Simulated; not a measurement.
## Rb3Bi (model cell, started as anti-ReO3 type): the cell at rest

Wanted: the relaxed cell of Rb3Bi (model cell, started as anti-ReO3 type).

Calculated with an electronic-structure code; DFT PBEsol, scalar-relativistic, plane waves, PAW.

Most raw output is cut from this account.

The structure was built from a prototype and need not be the compound's stable phase.

### 1. The starting structure

Symmetry: Pm-3m, No. 221, cubic system. Conventional cell: a = 6.876 Å, b = 6.876 Å, c = 6.876 Å, α = 90.00°, β = 90.00°, γ = 90.00°. Nearest to Bi lie 6 Rb at 3.44 Å. Rb has 2 Bi at 3.44 Å nearest. Farther neighbours are not listed.

### 2. A coarse first look

A quick single point on a coarse mesh tells whether the cell has a gap and how far it is from rest, which sets the k mesh and smearing that follow.

input.yaml reads:

```yaml
crystal:
  lattice:
    - [6.876, 0.0, 0.0]
    - [0.0, 6.876, 0.0]
    - [0.0, 0.0, 6.876]
  atoms:
    - { symbol: Bi, position: [0.0, 0.0, 0.0] }
    - { symbol: Rb, position: [0.5, 0.0, 0.0] }
    - { symbol: Rb, position: [0.0, 0.5, 0.0] }
    - { symbol: Rb, position: [0.0, 0.0, 0.5] }
kpoints:
  mp_grid: { grid: [4, 4, 4] }
hamiltonian:
  xc: pbesol
scf:
  occupations: { method: gaussian, width: 0.1 }
output:
  forces: true
  stress: true
  eigenvalues: true
```

On the command line:

```console
$ dft run input.yaml --threads 4 --pin off --max-ram 7168MiB --backend cpu --events-out ev --progress --plain --runs-dir out
```

Wall time 1.7 s (4 threads of Intel Xeon Platinum 8259CL at 2.50GHz (Skylake/Cascade Lake), shared host); peak memory 0.63 GiB; 5.7 s of CPU time.

This step gave:

- pressure: 1.059 GPa
- volume per atom: 81.27 Å³
- gap on the k-mesh: 0 eV

The coarse mesh shows no gap and a pressure of 1.1 GPa.

### 3. Bringing the structure to rest

The cell and atoms are relaxed, since residual forces and stress would shift the frequencies.

input.yaml, the sections that differ from step 2:

```yaml
kpoints:
  mp_grid: { grid: [6, 6, 6] }
output:
  forces: true
  stress: true
  eigenvalues: true
  write_density: true
  write_potential: true
  elf: true
  volumetric_format: npy
relax:
  adjacent_minimum: "off"
  f_tol: 0.005
  max_steps: 80
  cell: { stress_tol: 0.05 }
# crystal, hamiltonian, scf: as in step 2
```

It took 16 s on 4 threads; peak memory 0.79 GiB.

Relaxation path:

| step | energy less that of the first step (eV) | largest force component (eV/Å) | pressure (GPa) | volume (Å³) |
| --- | --- | --- | --- | --- |
| 1 | 0.0000 | 0.0000 | 1.04 | 325.09 |
| 2 | -0.0818 | 0.0000 | 0.63 | 341.00 |
| 3 | -0.1404 | 0.0000 | 0.10 | 368.18 |
| 4 | -0.1425 | 0.0000 | 0.00 | 375.21 |
| 5* | -0.1433 | 0.0000 | 0.00 | 375.21 |

Relaxation steps marked * repeat the geometry before them on a plane-wave basis chosen anew for their cell, so energy and pressure can jump there.

Forces are held to the 48 operations that the run works with; a distortion that breaks them can't arise in this run.

| conventional cell, symmetrised | before | after | change |
| --- | --- | --- | --- |
| a (Å) | 6.876 | 7.213 | +4.9 % |
| b (Å) | 6.876 | 7.213 | +4.9 % |
| c (Å) | 6.876 | 7.213 | +4.9 % |
| volume (Å³/atom) | 81.27 | 93.80 | +15.4 % |

The relaxed structure:

```xyz
4
Lattice="7.2126 0.0000 0.0000 0.0000 7.2126 0.0000 0.0000 0.0000 7.2126" Properties=species:S:1:pos:R:3 pbc="T T T"
Bi    0.0000    0.0000    0.0000
Rb    3.6063    0.0000    0.0000
Rb    0.0000    3.6063    0.0000
Rb    0.0000    0.0000    3.6063
```

Numbers from this step:

```yaml
pressure: -0.002554 GPa
volume_per_atom: 93.80 Å³
```

Valence density in the ac plane at fractional y = 1.000, with atoms of Bi and Rb within 0.2 Å of it. It is the smooth field of the valence electrons, not physical close to the nuclei.

Values in e/Å³, 11 rows by 16 columns, each cell a mean:
```
5.0 2.5 0.5 0.2 0.1 0.2 0.9 1.8 1.8 1.4 0.4 0.1 0.1 0.3 1.4 4.1
0.7 0.4 0.2 0.1 0.0 0.1 0.2 0.4 0.5 0.3 0.1 0.0 0.1 0.1 0.3 0.6
0.1 0.1 0.1 0.0 0.0 0.0 0.0 0.0 0.0 0.0 0.0 0.0 0.0 0.1 0.1 0.1
0.3 0.2 0.1 0.0 0.0 0.0 0.0 0.0 0.0 0.0 0.0 0.0 0.0 0.0 0.1 0.3
1.7 1.2 0.3 0.0 0.0 0.0 0.0 0.0 0.0 0.0 0.0 0.0 0.0 0.2 0.8 1.6
1.6 1.8 0.6 0.1 0.0 0.0 0.0 0.0 0.0 0.0 0.0 0.0 0.0 0.3 1.3 1.9
1.3 0.8 0.2 0.0 0.0 0.0 0.0 0.0 0.0 0.0 0.0 0.0 0.0 0.1 0.5 1.2
0.2 0.1 0.1 0.0 0.0 0.0 0.0 0.0 0.0 0.0 0.0 0.0 0.0 0.0 0.1 0.1
0.2 0.1 0.1 0.0 0.0 0.0 0.0 0.1 0.1 0.0 0.0 0.0 0.0 0.1 0.1 0.2
1.5 0.7 0.3 0.1 0.1 0.1 0.3 0.8 1.0 0.6 0.2 0.1 0.1 0.2 0.5 1.2
6.4 3.3 0.7 0.2 0.1 0.2 1.2 1.9 1.7 1.7 0.5 0.1 0.1 0.3 1.8 5.3
```
Columns run along a (7.2 Å), rows up along c (7.2 Å). Atoms in or near the plane, at fractional coordinates: Bi at (0.00, 0.00), Rb at (0.50, 0.00), Rb at (0.00, 0.50).

ELF in the ac plane at fractional y = 1.000, with atoms of Bi and Rb within 0.2 Å of it. It is the smooth field of the valence electrons, not physical close to the nuclei.

Ten even steps from '_' (0.01) to '@' (0.86), each cell a mean:
```
..::==++++....%%@@**--%%@@++..--++++--..
--==++**++::..**@@@@@@@@%%--__==**++==--
++++++****::__::##@@@@%%++....==****++++
++********--____::++++==..__..++******++
----====++==..______..______::==++====--
........::::..______________::::....__..
++==::______..____________________..--++
@@@@##--________________________..++%%@@
##@@@@##::______________________==%%@@%%
..##@@%%--____________________..++@@@@--
--%%@@##::______________________++@@@@**
@@@@@@++..______________________::##@@@@
%%##==..__________________________::**%%
::..______....____________......____....
..::::------..______________::==--::::..
++++******--____..::--::____::++****++++
++++******--__..++##%%##--__..==******++
====++****::__==@@@@@@@@##::..==**++++==
..--==++++::..##@@%%##@@@@==..--**++==::
::..==++++..::%%@@--..##@@++..--++++--..
```
Columns run along a (7.2 Å), rows up along c (7.2 Å). Atoms in or near the plane, at fractional coordinates: Bi at (0.00, 0.00), Rb at (0.50, 0.00), Rb at (0.00, 0.50).

Electrostatic potential energy in the ac plane at fractional y = 1.000, with atoms of Bi and Rb within 0.2 Å of it. With pseudopotentials it is smooth inside the atoms' cores, unlike the true potential.

Ten even steps from '_' (-96 eV) to '@' (5 eV), each cell a mean:
```
__::**@@@@@@@@%%==____..##@@@@@@@@%%==__
--++%%@@@@@@@@@@##++==**%%@@@@@@@@@@##==
%%%%@@@@@@@@@@@@@@%%%%%%@@@@@@@@@@@@@@%%
@@@@@@@@@@@@@@@@@@@@@@@@@@@@@@@@@@@@@@@@
@@@@@@@@@@@@@@@@@@@@@@@@@@@@@@@@@@@@@@@@
@@@@@@@@@@@@@@@@@@@@@@@@@@@@@@@@@@@@@@@@
@@@@@@@@@@@@@@@@@@@@@@@@@@@@@@@@@@@@@@@@
**##%%@@@@@@@@@@@@@@@@@@@@@@@@@@@@@@%%##
__--##@@@@@@@@@@@@@@@@@@@@@@@@@@@@%%**..
__..**@@@@@@@@@@@@@@@@@@@@@@@@@@@@%%==__
__..##@@@@@@@@@@@@@@@@@@@@@@@@@@@@%%++__
--**%%@@@@@@@@@@@@@@@@@@@@@@@@@@@@@@##==
%%%%@@@@@@@@@@@@@@@@@@@@@@@@@@@@@@@@@@%%
@@@@@@@@@@@@@@@@@@@@@@@@@@@@@@@@@@@@@@@@
@@@@@@@@@@@@@@@@@@@@@@@@@@@@@@@@@@@@@@@@
@@@@@@@@@@@@@@@@@@@@@@@@@@@@@@@@@@@@@@@@
%%@@@@@@@@@@@@@@@@@@@@@@@@@@@@@@@@@@@@@@
**##%%@@@@@@@@@@%%##**##%%@@@@@@@@@@%%**
..--##@@@@@@@@%%**....--##@@@@@@@@%%++::
__..**%%@@@@@@%%--______**@@@@@@@@%%--__
```
Columns run along a (7.2 Å; values clipped at the 3rd and 97th percentile), rows up along c (7.2 Å). Atoms in or near the plane, at fractional coordinates: Bi at (0.00, 0.00), Rb at (0.50, 0.00), Rb at (0.00, 0.50).

In this step the volume went from 81.27 to 93.80 Å³/atom.

### 4. Bringing the structure to rest

The relaxation is repeated from its end on the same settings, as a check that it has come to rest.

input.yaml, the sections that differ from step 3:

```yaml
crystal:
  lattice:
    - [7.2126015769, 0.0, 0.0]
    - [0.0, 7.2126015769, 0.0]
    - [0.0, 0.0, 7.2126015769]
  atoms:
    - { symbol: Bi, position: [0.0, 0.0, 0.0] }
    - { symbol: Rb, position: [0.5, 0.0, 0.0] }
    - { symbol: Rb, position: [0.0, 0.5, 0.0] }
    - { symbol: Rb, position: [0.0, 0.0, 0.5] }
output:
  forces: true
  stress: true
  eigenvalues: true
# kpoints, hamiltonian, scf, relax: as in step 3
```

It took 7 s on 4 threads; peak memory 0.79 GiB.

Little changed from the start: no atom moved by 0.005 Å and no cell edge by 0.1 %.

In this step the volume went from 93.80 to 93.80 Å³/atom.

### 5. Relaxing to small forces for the phonons

Phonons need a cell at rest on their own settings, so the relaxation is repeated with tight tolerances on forces and stress, using the mesh and the filling of the phonon run that follows.

input.yaml, the sections that differ from step 4:

```yaml
scf:
  occupations: { method: methfessel_paxton, width: 0.15 }
relax:
  adjacent_minimum: "off"
  f_tol: 0.001
  max_steps: 60
  cell: { stress_tol: 0.01 }
# crystal, kpoints, hamiltonian, output: as in step 4
```

Wall time 7.2 s (4 threads); peak memory 0.79 GiB; 26 s of CPU time.

Little changed from the start: no atom moved by 0.005 Å and no cell edge by 0.1 %.

This step gave:

| Property | Result |
| --- | --- |
| pressure | -0.002710 GPa |

The forces vanish by symmetry and the pressure is -0.003 GPa, within the tolerances set. The cell now holds 93.80 Å³/atom.

### 6. Outcome

* space group after relaxation (within 0.01 Å): Pm-3m
* lattice constant a: 7.213 Å
* lattice constant b: 7.213 Å
* lattice constant c: 7.213 Å
* volume per atom: 93.8 Å³

What this shows: The forces vanish by symmetry and the pressure is -0.003 GPa, within the tolerances set. The cell now holds 93.80 Å³/atom. The relaxation keeps the symmetry of its start, so it says nothing on stability against lower symmetry. Spin-orbit coupling is left out, which can matter for the heavy elements here. The starting cell was built on a prototype and not taken from a measurement, so the phase need not exist.

[Logs are printed without paths, hosts, clocks, repeated set-up lines and the standing remarks that a program may print on its own settings, such as how far it seeks lower states.]

[Hosts, paths, dates, database ids (printed as entryN), source tags and the programs' standing remarks are cut or masked in the printed files.]
